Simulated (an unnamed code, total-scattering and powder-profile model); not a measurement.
# Cell from a noisy scan: MgMn2Al2

Simulated profile: kinematic lines, pseudo-Voigt shape with a Gaussian part from the instrument and a Lorentzian part 0.9λ/(D cos θ) + 4ε tan θ from the sample; no absorption or asymmetry.

Set-up: Cu Kα1 X-rays, λ = 1.5406 Å; 10° to 110° in steps of 0.01°; instrument width H² = U tan²θ + V tan θ + W with U = 0.0276, V = -0.00671, W = 0.0084 deg²; strongest peak 30000 counts, Poisson noise, background 2 % of it at low angle. The phase is pure MgMn2Al2. The structure is made up (other elements in a known structure type) and was relaxed with DFT (PBE) in that symmetry; it need not be stable. Peaks picked from the smoothed scan:

```
 2θ (°)  height  FWHM (°)
 15.403    74.5     0.151
 24.275     4.2     0.166
 31.096    14.7     0.170
 32.888    18.3     0.197
 36.376   100.0     0.176
 45.790    44.4     0.233
 46.987    35.1     0.190
 47.416     7.1     0.116
 49.741     8.6     0.198
 53.581     0.7     0.239
 57.413     6.2     0.212
 58.560     5.6     0.078
 58.812     9.8     0.265
 64.846     4.2     0.239
 67.781     5.6     0.225
 68.633     8.1     0.543
 68.967     5.7     0.125
 70.851     2.0     0.254
 77.277     1.7     0.257
 78.233     0.9     0.277
 80.247     9.1     0.281
 83.832     5.7     0.297
 86.486     6.8     0.324
 87.672     2.0     0.285
 93.278     3.8     0.354
 96.772     2.6     0.431
102.146     2.9     0.400
104.912     1.1     0.305
105.711     1.6     0.427
```

Picked widths are read at half the prominence, so those of peaks with close neighbours or at the end of the range are artefacts.

**Task.** Index the well-separated peaks and refine the cell.

On tetragonal axes (1/d² = (h² + k²)/a² + l²/c²) the peaks free of neighbours at other d are 15.403° = 002, 24.275° = 101, 31.096° = 004, 36.376° = 112, 49.741° = 202, 57.413° = 204, 64.846° = 008, 67.781° = 215, 70.851° = 222, 77.277° = 224, 80.247° = 312, 83.832° = 208, 87.672° = 226, 93.278° = 1 1 10. Least squares on the picked positions gives a = 3.8641 Å, c = 11.4946 Å, r.m.s. 0.0085° in 2θ. The other picked peaks are weak, overlap or lie at the end of the range, and are left out of the fit.

The simulation used a = 3.8643 Å, c = 11.4954 Å in I4/mmm, with crystallites of 100 nm and microstrain 0.0005; 41 lines above 0.2 % of the strongest lie in the range and 29 maxima were picked. The fitted edges miss the true ones by up to 0.0009 Å.

All indices obey h+k+l=2n, so the lattice is body-centred (I). The space group sets no further condition on zones or rows. Absences alone leave I4, I-4, I4/m, I422, I4mm, I-4m2, I-42m and I4/mmm; intensities must choose among them.

Measured cost: 62 s on 4 threads of Arm Neoverse V1, shared host (unnamed code, cell relaxation, PBE, spin-polarised, MgMn2Al2, 5 atoms, k-mesh 9×9×9, cutoff 420 eV).

[Logs are printed without paths, hosts, clocks, repeated set-up lines and the standing remarks that a program may print on its own settings, such as how far it seeks lower states.]

[A formula made up here can match a known compound.]
